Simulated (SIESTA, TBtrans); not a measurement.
# 5 layers of LiF(001) between ordered CoFe, Fe at both faces (100) leads (relaxed at zero bias, lead layers held): electron transport, part 4 of 5

Aim: how much does the transmission of 5 layers of LiF(001) between ordered CoFe, Fe at both faces (100) leads (relaxed at zero bias, lead layers held) hang on the level of theory, and what does each level cost? The current runs along the third cell vector; the first and last atoms are layers of the leads.

SIESTA 5.4.2 and TBtrans 5.4.2; PBE, numerical atomic orbitals (DZP), PseudoDojo norm-conserving files converted to PSML; other levels are named step by step (the session's first sound run).

So far. Step 3 (Bulk run of the lead): SIESTA lists orbital radii in bohr. The longest on the lead's atoms, 6.58 bohr, is 3.48 Å, so two such orbitals overlap up to 6.96 Å; the nearest atoms of layers two apart are 10.20 Å apart. The projectors of the pseudopotentials let the Hamiltonian reach a little farther than the overlap. Step 4 (The junction at zero bias, case PBE, DZP, periodic): This run is periodic; the leads' self-energies come in only at the next step.

## (5) Transmission at zero bias, case PBE, DZP, periodic

This step: PBE, numerical atomic orbitals (DZP), PseudoDojo norm-conserving files converted to PSML; Hamiltonian of the periodic cell between leads' self-energies (TBtrans 5.4.2).

With the Hamiltonian fixed, the transmission follows on an energy grid along the real axis; no further self-consistency is needed.

Input file TBT.fdf:

```
TS.Voltage 0 eV
TBT.HS DEV.TSHS
%block TBT.k
  18 0 0 0.0
  0 18 0 0.0
  0 0 1 0.0
%endblock TBT.k
%block TBT.Contour.line
  from -1.02 eV to 1.02 eV
  delta 0.04 eV
  method mid-rule
%endblock TBT.Contour.line
TBT.T.Bulk true
TBT.DOS.Gf true
TBT.T.Eig 0
TBT.Elecs.Eta 0.0001 eV
%include DEV.fdf
```

Command:

```console
$ OMP_NUM_THREADS=1 mpirun -n 4 tbtrans TBT.fdf > periodic.tbt0.out
```

Output:

```text
[set-up: chosen lines alone; mixer, timer, moment and ruler lines and repeats of a warning are left out throughout]
                           *  WELCOME TO TBtrans  *
reinit: Reading from file TBT.fdf
reinit: System Label: DEV
tbt: Number of transport k-points = 164
tbt: Electronic temperature (reference)             =  300.0000 K
tbt: No applied bias
tbt:           >> Electrodes <<
tbt: >> Left
tbt:   Chemical shift                               =    0.000000 eV
tbt:   Electronic temperature                       =  300.000000 K
tbt:   Electrode self-energy imaginary Eta          =  0.1000E-03 eV
tbt: >> Right
tbt:   Chemical shift                               =    0.000000 eV
tbt:   Electronic temperature                       =  300.000000 K
tbt:   Electrode self-energy imaginary Eta          =  0.1000E-03 eV
ts:              >> TBtrans contour <<
 Left principal cell is perfect!
 Right principal cell is perfect!
Region (15): [A]-device
  [ 7 -- 21 ]
  [ 1 -- 6 ]
  [ 22 -- 27 ]
  [ 18 -- 21 ]
Region (4): [TRI] device region
tbt: [memory] sum of electrode and sparse: 10.815 MB
tbt: Estimated file size of DEV.TBT_UP.nc: 13.444 MB
[...]
Currents (ensure entire Fermi function window):
Left -> Right, V [V] / I [A]:  0.00000     V /  0.00000     A
Left -> Right, V [V] / P [W]:  0.00000     V /  0.00000     W
[...]
tbt: Estimated file size of DEV.TBT_DN.nc: 13.444 MB
[...]
Currents (ensure entire Fermi function window):
Left -> Right, V [V] / I [A]:  0.00000     V /  0.00000     A
Left -> Right, V [V] / P [W]:  0.00000     V /  0.00000     W
```

The job ended after 10 min (4 MPI ranks of Arm Neoverse V1, shared host; peak memory 0.3 GiB).

This step gave:

```
transmission of spin up   : 2.37e-6
transmission of spin down : 4.30e-6
open channels, spin up    : 1.157
open channels, spin down  : 0.7736
conductance               : 5.22e-6 G₀
conductance per area      : 4.95e9 S/m²
```

Each spin. Transmission against energy, zero at the Fermi level:

```csv
energy (eV),up,down
-1.000,2.2e-7,7.8e-7
-0.960,2.2e-7,2.0e-6
-0.880,3.3e-7,1.5e-6
-0.840,6.1e-7,1.0e-6
-0.800,8.1e-7,7.8e-7
-0.720,1.1e-6,7.7e-7
-0.680,1.3e-6,1.0e-6
-0.640,1.2e-6,4.4e-6
-0.560,1.4e-6,1.5e-6
-0.520,1.4e-6,1.8e-6
-0.440,1.5e-6,5.6e-7
-0.400,1.6e-6,5.4e-7
-0.360,1.7e-6,8.7e-7
-0.280,1.8e-6,5.8e-7
-0.240,1.8e-6,5.7e-7
-0.200,1.8e-6,6.6e-7
-0.120,2.1e-6,2.6e-6
-0.080,2.1e-6,4.0e-6
-0.040,2.2e-6,5.6e-6
0.000,2.4e-6,4.3e-6
0.040,2.5e-6,4.1e-6
0.080,5.8e-5,7.1e-6
0.120,2.3e-6,3.0e-5
0.200,2.5e-6,3.9e-5
0.240,2.5e-6,4.1e-5
0.280,2.6e-6,2.5e-5
0.360,2.8e-6,2.6e-5
0.400,2.8e-6,3.3e-5
0.440,2.9e-6,2.2e-5
0.520,2.9e-6,2.3e-5
0.560,3.0e-6,7.1e-5
0.640,3.2e-6,2.5e-5
0.680,3.1e-6,3.7e-5
0.720,3.2e-6,2.5e-5
0.800,3.4e-6,4.0e-5
0.840,3.3e-6,3.3e-5
0.880,3.4e-6,3.4e-5
0.960,3.5e-6,2.3e-5
1.000,3.6e-6,2.3e-5
```

At the mean Fermi level; k in fractions of b1, b2. Transmission by k, spin up, the first 40 of 164 rows:

```
      k1       k2    weight         t
 -0.4444        0  0.006173   2.53e-6
 -0.3889        0  0.006173   2.82e-6
 -0.3333        0  0.006173   4.29e-6
 -0.2778        0  0.006173   4.15e-6
 -0.2222        0  0.006173   6.37e-6
 -0.1667        0  0.006173   1.21e-5
 -0.1111        0  0.006173   1.43e-5
-0.05556        0  0.006173   1.23e-5
       0        0  0.003086   1.17e-5
     0.5        0  0.003086  2.67e-14
 -0.4444  0.05556  0.006173   1.09e-6
 -0.3889  0.05556  0.006173   4.22e-6
 -0.3333  0.05556  0.006173   3.48e-6
 -0.2778  0.05556  0.006173   2.68e-6
 -0.2222  0.05556  0.006173   4.08e-6
 -0.1667  0.05556  0.006173   9.59e-6
 -0.1111  0.05556  0.006173   1.39e-5
-0.05556  0.05556  0.006173   1.31e-5
       0  0.05556  0.006173   1.23e-5
 0.05556  0.05556  0.006173   1.31e-5
  0.1111  0.05556  0.006173   1.39e-5
  0.1667  0.05556  0.006173   9.59e-6
  0.2222  0.05556  0.006173   4.08e-6
  0.2778  0.05556  0.006173   2.68e-6
  0.3333  0.05556  0.006173   3.48e-6
  0.3889  0.05556  0.006173   4.22e-6
  0.4444  0.05556  0.006173   1.09e-6
     0.5  0.05556  0.006173   1.46e-5
 -0.4444   0.1111  0.006173   1.44e-7
 -0.3889   0.1111  0.006173   7.93e-7
 -0.3333   0.1111  0.006173   7.72e-7
 -0.2778   0.1111  0.006173   7.56e-8
 -0.2222   0.1111  0.006173   6.35e-7
 -0.1667   0.1111  0.006173   3.59e-6
 -0.1111   0.1111  0.006173   1.02e-5
-0.05556   0.1111  0.006173   1.39e-5
       0   0.1111  0.006173   1.43e-5
 0.05556   0.1111  0.006173   1.39e-5
  0.1111   0.1111  0.006173   1.02e-5
  0.1667   0.1111  0.006173   3.59e-6
```

Mulliken DOS an atom, spin up over height of the atomic layer and energy from the Fermi level.

log10 of the mean of each cell in states/eV. Values, 12 rows by 10 columns:
```
-0.8 -0.8 -1.7 -3.4 -3.2 -3.0 -1.7 -0.8 -0.9 -0.8
-0.8 -0.8 -1.7 -3.5 -3.2 -3.1 -1.8 -0.8 -0.9 -0.9
-0.9 -0.8 -1.7 -3.6 -3.2 -3.1 -1.7 -0.8 -0.9 -0.9
-0.8 -0.8 -1.7 -3.6 -3.2 -3.2 -1.7 -0.8 -0.9 -0.9
-0.8 -0.8 -1.7 -3.7 -3.2 -3.2 -1.8 -0.8 -0.9 -0.8
-0.6 -0.5 -1.3 -3.0 -3.0 -3.2 -1.7 -0.8 -0.8 -0.8
-0.8 -0.8 -1.8 -3.7 -3.2 -3.3 -1.8 -0.8 -0.9 -0.8
-0.9 -0.9 -1.8 -3.7 -3.2 -3.4 -1.8 -0.9 -0.9 -0.9
-0.8 -0.8 -1.8 -3.6 -3.2 -3.4 -1.9 -0.9 -0.9 -0.9
-0.8 -0.9 -1.9 -3.6 -3.3 -3.4 -1.9 -0.9 -0.8 -0.8
-0.8 -0.9 -2.0 -3.5 -3.4 -3.4 -2.0 -0.9 -0.8 -0.8
-0.6 -0.8 -2.0 -3.4 -3.6 -3.4 -2.0 -0.8 -0.6 -0.6
```
Columns: height of the atomic layer (Å) from 9.30 to 26.3 (not evenly spaced); rows upwards: energy from the Fermi level (eV) from -1 to 1.

At the mean Fermi level; k in fractions of b1, b2. Transmission by k, spin down, the first 40 of 164 rows:

| k1 | k2 | weight | t |
| --- | --- | --- | --- |
| -0.4444 | 0 | 0.006173 | 3.96e-6 |
| -0.3889 | 0 | 0.006173 | 8.12e-6 |
| -0.3333 | 0 | 0.006173 | 8.37e-6 |
| -0.2778 | 0 | 0.006173 | 2.83e-12 |
| -0.2222 | 0 | 0.006173 | 2.67e-11 |
| -0.1667 | 0 | 0.006173 | 2.04e-5 |
| -0.1111 | 0 | 0.006173 | 1.30e-5 |
| -0.05556 | 0 | 0.006173 | 2.00e-7 |
| 0 | 0 | 0.003086 | 3.19e-10 |
| 0.5 | 0 | 0.003086 | 1.39e-5 |
| -0.4444 | 0.05556 | 0.006173 | 2.53e-6 |
| -0.3889 | 0.05556 | 0.006173 | 7.12e-6 |
| -0.3333 | 0.05556 | 0.006173 | 1.63e-6 |
| -0.2778 | 0.05556 | 0.006173 | 1.08e-12 |
| -0.2222 | 0.05556 | 0.006173 | 5.98e-12 |
| -0.1667 | 0.05556 | 0.006173 | 4.65e-5 |
| -0.1111 | 0.05556 | 0.006173 | 8.77e-6 |
| -0.05556 | 0.05556 | 0.006173 | 1.90e-10 |
| 0 | 0.05556 | 0.006173 | 2.00e-7 |
| 0.05556 | 0.05556 | 0.006173 | 1.90e-10 |
| 0.1111 | 0.05556 | 0.006173 | 8.77e-6 |
| 0.1667 | 0.05556 | 0.006173 | 4.65e-5 |
| 0.2222 | 0.05556 | 0.006173 | 5.98e-12 |
| 0.2778 | 0.05556 | 0.006173 | 1.08e-12 |
| 0.3333 | 0.05556 | 0.006173 | 1.63e-6 |
| 0.3889 | 0.05556 | 0.006173 | 7.12e-6 |
| 0.4444 | 0.05556 | 0.006173 | 2.53e-6 |
| 0.5 | 0.05556 | 0.006173 | 1.89e-5 |
| -0.4444 | 0.1111 | 0.006173 | 8.79e-8 |
| -0.3889 | 0.1111 | 0.006173 | 1.67e-6 |
| -0.3333 | 0.1111 | 0.006173 | 6.01e-5 |
| -0.2778 | 0.1111 | 0.006173 | 1.06e-12 |
| -0.2222 | 0.1111 | 0.006173 | 3.61e-12 |
| -0.1667 | 0.1111 | 0.006173 | 2.08e-6 |
| -0.1111 | 0.1111 | 0.006173 | 7.47e-11 |
| -0.05556 | 0.1111 | 0.006173 | 8.77e-6 |
| 0 | 0.1111 | 0.006173 | 1.30e-5 |
| 0.05556 | 0.1111 | 0.006173 | 8.77e-6 |
| 0.1111 | 0.1111 | 0.006173 | 7.47e-11 |
| 0.1667 | 0.1111 | 0.006173 | 2.08e-6 |

Mulliken DOS an atom, spin down over height of the atomic layer and energy from the Fermi level.

log10 of the mean of each cell in states/eV; the least values stand at a floor. Values, 12 rows by 10 columns:
```
 0.1  0.2 -1.7 -2.6 -2.8 -2.6 -1.6  0.2  0.1  0.2
 0.2  0.1 -1.6 -2.6 -2.9 -2.7 -1.6  0.1  0.2  0.2
 0.3  0.2 -1.6 -2.7 -3.2 -2.8 -1.5  0.2  0.4  0.3
 0.2  0.1 -1.7 -3.0 -3.2 -3.0 -1.7  0.0  0.1  0.3
-0.2  0.0 -1.8 -3.4 -3.2 -3.3 -1.7  0.0 -0.2  0.1
-0.4  0.1 -1.5 -3.6 -3.4 -4.0 -1.7  0.0 -0.5 -0.1
-0.9 -0.2 -1.9 -4.8 -4.7 -5.0 -1.9 -0.1 -0.9 -0.5
-1.5 -0.7 -2.7 -5.2 -5.0 -5.2 -2.7 -0.8 -1.5 -1.1
-1.8 -1.1 -2.9 -5.2 -5.2 -5.1 -2.6 -0.9 -1.7 -1.2
-1.4 -1.0 -2.1 -4.2 -5.2 -4.3 -2.1 -1.0 -1.4 -1.2
-0.7 -0.9 -2.2 -4.4 -5.2 -4.4 -2.3 -0.9 -0.7 -0.9
-0.3 -0.7 -2.0 -3.6 -5.2 -3.7 -2.2 -0.7 -0.3 -1.0
```
Columns: height of the atomic layer (Å) from 9.30 to 26.3 (not evenly spaced); rows upwards: energy from the Fermi level (eV) from -1 to 1.

Each spin. Table of open channels of the lead by energy, zero at the Fermi level:

| energy (eV) | up | down |
| --- | --- | --- |
| -1.000 | 1.20 | 0.986 |
| -0.920 | 0.987 | 0.863 |
| -0.800 | 0.928 | 0.875 |
| -0.720 | 0.941 | 0.567 |
| -0.600 | 0.978 | 0.210 |
| -0.520 | 0.978 | 0.173 |
| -0.440 | 1.00 | 0.160 |
| -0.320 | 1.09 | 0.194 |
| -0.240 | 1.11 | 0.299 |
| -0.160 | 1.10 | 0.373 |
| -0.040 | 1.13 | 0.595 |
| 0.000 | 1.16 | 0.774 |
| 0.040 | 1.16 | 0.866 |
| 0.160 | 1.14 | 1.79 |
| 0.240 | 1.19 | 2.01 |
| 0.320 | 1.17 | 2.26 |
| 0.440 | 1.24 | 2.45 |
| 0.520 | 1.22 | 2.43 |
| 0.600 | 1.23 | 2.44 |
| 0.720 | 1.23 | 2.22 |
| 0.800 | 1.23 | 2.32 |
| 0.920 | 1.21 | 1.78 |
| 1.000 | 1.23 | 1.66 |

Each spin; device region. The density of states by energy, zero at the Fermi level; read off at these points; values in states/eV:

```
energy (eV)     up   down
     -1.000   1.35   1.65
     -0.920   1.01   1.45
     -0.800  0.759  0.980
     -0.720  0.772  0.524
     -0.600  0.778  0.283
     -0.520  0.754  0.270
     -0.440  0.751  0.216
     -0.320  0.728  0.292
     -0.240  0.746  0.422
     -0.160  0.770   1.13
     -0.040  0.815   3.17
      0.000  0.837   2.13
      0.040  0.844   1.75
      0.080   2.44   5.40
      0.160  0.789   4.42
      0.240  0.806   4.77
      0.320  0.799   4.97
      0.440  0.841   7.90
      0.520  0.784   8.03
      0.600  0.817   15.8
      0.720  0.773   7.11
      0.800  0.801   8.68
      0.920   1.06   7.21
      1.000  0.796   8.03
```

The conductance is 5.2e-6 G0. That is a thermal mean; T at the Fermi level itself gives 3.3e-6 G0, and T(E) is not smooth near it. By hand: With G0 = 2e²/h = 77.48 µS, G = 5.2e-6 × 77.48 µS = 4.0e-4 µS, a resistance of 2.47 GΩ a cell. Per area that is a resistance of 202 Ω µm². The largest transmission for spin up lies at k = (0.50, 0.06), 1.5e-5. The largest transmission for spin down lies at k = (-0.33, 0.11), 6.0e-5.

## (6) The junction at zero bias, case basis SZP

This step: PBE, numerical atomic orbitals (SZP), PseudoDojo norm-conserving files converted to PSML; periodic run of the junction (SIESTA 5.4.2).

Changed here: basis SZP. A smaller basis is cheaper as a rule and a larger one more complete; the conductance shows what that is worth. The electrode was run again at this level first.

Input file DEV.fdf:

```
SystemLabel DEV
NumberOfAtoms 27
NumberOfSpecies 4
%block ChemicalSpeciesLabel
  1 27 Co
  2 26 Fe
  3 9 F
  4 3 Li
%endblock ChemicalSpeciesLabel
LatticeConstant 1.0 Ang
%block LatticeVectors
  2.857000 0.000000 0.000000
  0.000000 2.857000 0.000000
  0.000000 0.000000 35.556000
%endblock LatticeVectors
AtomicCoordinatesFormat Ang
%block AtomicCoordinatesAndAtomicSpecies
  0.000000 0.000000 0.714250 1
  1.428500 1.428500 2.142750 2
  0.000000 0.000000 3.571250 1
  1.428500 1.428500 4.999750 2
  0.000000 0.000000 6.428250 1
  1.428500 1.428500 7.856750 2
  0.000000 0.000000 9.295366 1
  1.428500 1.428500 10.641958 2
  1.428500 1.428500 12.981768 3
  0.000000 0.000000 12.945598 4
  0.000000 0.000000 15.015964 3
  1.428500 1.428500 15.025683 4
  1.428500 1.428500 17.063784 3
  0.000000 0.000000 17.063847 4
  0.000000 0.000000 19.111682 3
  1.428500 1.428500 19.101703 4
  1.428500 1.428500 21.143927 3
  -0.000000 -0.000000 21.182611 4
  1.428500 1.428500 23.484126 2
  0.000000 -0.000000 24.833306 1
  1.428500 1.428500 26.286357 2
  0.000000 0.000000 27.699250 1
  1.428500 1.428500 29.127750 2
  0.000000 0.000000 30.556250 1
  1.428500 1.428500 31.984750 2
  0.000000 0.000000 33.413250 1
  1.428500 1.428500 34.841750 2
%endblock AtomicCoordinatesAndAtomicSpecies
%block DM.InitSpin
  1 1.80
  2 2.60
  3 1.80
  4 2.60
  5 1.80
  6 2.60
  7 1.80
  8 2.60
  19 2.60
  20 1.80
  21 2.60
  22 1.80
  23 2.60
  24 1.80
  25 2.60
  26 1.80
  27 2.60
%endblock DM.InitSpin
XC.Functional GGA
XC.Authors PBE
PAO.BasisSize SZP
PAO.EnergyShift 0.01 Ry
PAO.SplitNorm 0.15
Mesh.Cutoff 300 Ry
ElectronicTemperature 300 K
Spin polarized
MaxSCFIterations 200
SCF.MustConverge true
SCF.DM.Tolerance 0.0001
SCF.H.Tolerance 0.001 eV
SCF.Mixer.Method Pulay
SCF.Mixer.Weight 0.05
SCF.Mixer.History 10
WriteMullikenPop 1
PAO.Polarization.NonPerturbative true
%block kgrid.MonkhorstPack
  10 0 0 0.0
  0 10 0 0.0
  0 0 2 0.0
%endblock kgrid.MonkhorstPack
%block TS.Elecs
  Left
  Right
%endblock TS.Elecs
%block TS.Elec.Left
  HS ELEC.TSHS
  DM-init bulk
  chemical-potential Left
  semi-inf-direction -A3
  electrode-position 1
  bulk true
  Eta 0.0001 eV
  Out-of-core false
  tbt.Out-of-core false
%endblock TS.Elec.Left
%block TS.Elec.Right
  HS ELEC.TSHS
  DM-init bulk
  chemical-potential Right
  semi-inf-direction +A3
  electrode-position end -1
  bulk true
  Eta 0.0001 eV
  Out-of-core false
  tbt.Out-of-core false
%endblock TS.Elec.Right
%block TS.ChemPots
  Left
  Right
%endblock TS.ChemPots
%block TS.ChemPot.Left
  mu V/2
  contour.eq
    begin
      C-Left
      T-Left
    end
%endblock TS.ChemPot.Left
%block TS.Contour.C-Left
  part circle
  from -120.0 eV + V/2 to -10 kT + V/2
  points 40
  method g-legendre
%endblock TS.Contour.C-Left
%block TS.Contour.T-Left
  part tail
  from prev to inf
  points 10
  method g-fermi
%endblock TS.Contour.T-Left
%block TS.ChemPot.Right
  mu -V/2
  contour.eq
    begin
      C-Right
      T-Right
    end
%endblock TS.ChemPot.Right
%block TS.Contour.C-Right
  part circle
  from -120.0 eV - V/2 to -10 kT - V/2
  points 40
  method g-legendre
%endblock TS.Contour.C-Right
%block TS.Contour.T-Right
  part tail
  from prev to inf
  points 10
  method g-fermi
%endblock TS.Contour.T-Right
TS.Elecs.Neglect.Principal true
TS.Contours.Eq.Pole 2.5 eV
%block TS.Contours.nEq
  neq
%endblock TS.Contours.nEq
%block TS.Contour.nEq.neq
  part line
  from -|V|/2 - 5 kT to |V|/2 + 5 kT
  delta 0.02 eV
  method mid-rule
%endblock TS.Contour.nEq.neq
Diag.ParallelOverK true
SaveElectrostaticPotential true
DM.UseSaveDM true
SolutionMethod diagon
TS.HS.Save true
```

Command:

```console
$ OMP_NUM_THREADS=1 mpirun -n 4 siesta DEV.fdf > szp.scf0.out
```

Output:

```text
[...]
initatomlists: Number of atoms, orbitals, and projectors:     27   291   411
siesta: k-grid: Number of k-points = 116
Attempting to read DM from file... Failed...
InitMesh: MESH = 30 x 30 x 384 = 345600
[...]
iscf     Eharris(eV)        E_KS(eV)     FreeEng(eV)     dDmax    Ef(eV) dHmax(eV)
[...]
scf:   37   -68331.359129   -68331.359124   -68331.383672  0.000020 -4.231770  0.001223
   scf:   38   -68331.359136   -68331.359130   -68331.383672  0.000023 -4.231735  0.001150
   scf:   39   -68331.359175   -68331.359152   -68331.383673  0.000123 -4.231687  0.001325
   scf:   40   -68331.359158   -68331.359155   -68331.383673  0.000047 -4.231724  0.000666
[...]
SCF Convergence by DM+H criterion
max |DM_out - DM_in|         :     0.0000470797
max |H_out - H_in|      (eV) :     0.0006656775
SCF cycle converged after 40 iterations
siesta:         Total =  -68331.359155
siesta:         Fermi =      -4.231724
Job completed
```

Run time: 5.4 min. Hardware: 4 MPI ranks; peak memory 1.1 GiB.

Numbers from this step:

```yaml
free_energy: -68331.3837 eV
fermi_energy: -4.232 eV
orbitals: 291
```

Mulliken moment by element, in μB:

| element | atoms | mean | spread (r.m.s.) | least | largest |
| --- | --- | --- | --- | --- | --- |
| Co | 8 | 1.77 | 0.02 | 1.75 | 1.78 |
| Fe | 9 | 3.00 | 0.10 | 2.93 | 3.19 |
| F | 5 | 0.01 | 0.01 | 0.00 | 0.03 |
| Li | 5 | -0.01 | 0.01 | -0.03 | 0.01 |

The atoms farthest from the mean of their element:

| atom | x, y, z (Å) | Mulliken moment (μB) |
| --- | --- | --- |
| Fe19 | 1.43, 1.43, 23.48 | 3.19 |
| Fe8 | 1.43, 1.43, 10.64 | 3.19 |
| Fe21 | 1.43, 1.43, 26.29 | 2.93 |
| Fe6 | 1.43, 1.43, 7.86 | 2.93 |
| Fe27 | 1.43, 1.43, 34.84 | 2.94 |
| Fe25 | 1.43, 1.43, 31.98 | 2.95 |
| Fe2 | 1.43, 1.43, 2.14 | 2.95 |
| Fe23 | 1.43, 1.43, 29.13 | 2.96 |

The largest force on an atom between the electrode layers is 0.45 eV/Å.

(Part 4 of 5 ends here.)

[Logs are printed without paths, hosts, clocks, repeated set-up lines and the standing remarks that a program may print on its own settings, such as how far it seeks lower states.]

[Hosts, paths, dates, database ids (printed as entryN), source tags and the programs' standing remarks are cut or masked in the printed files.]

[The hand estimate by Mott's formula is printed only where it lies within 25 % of the full integral.]
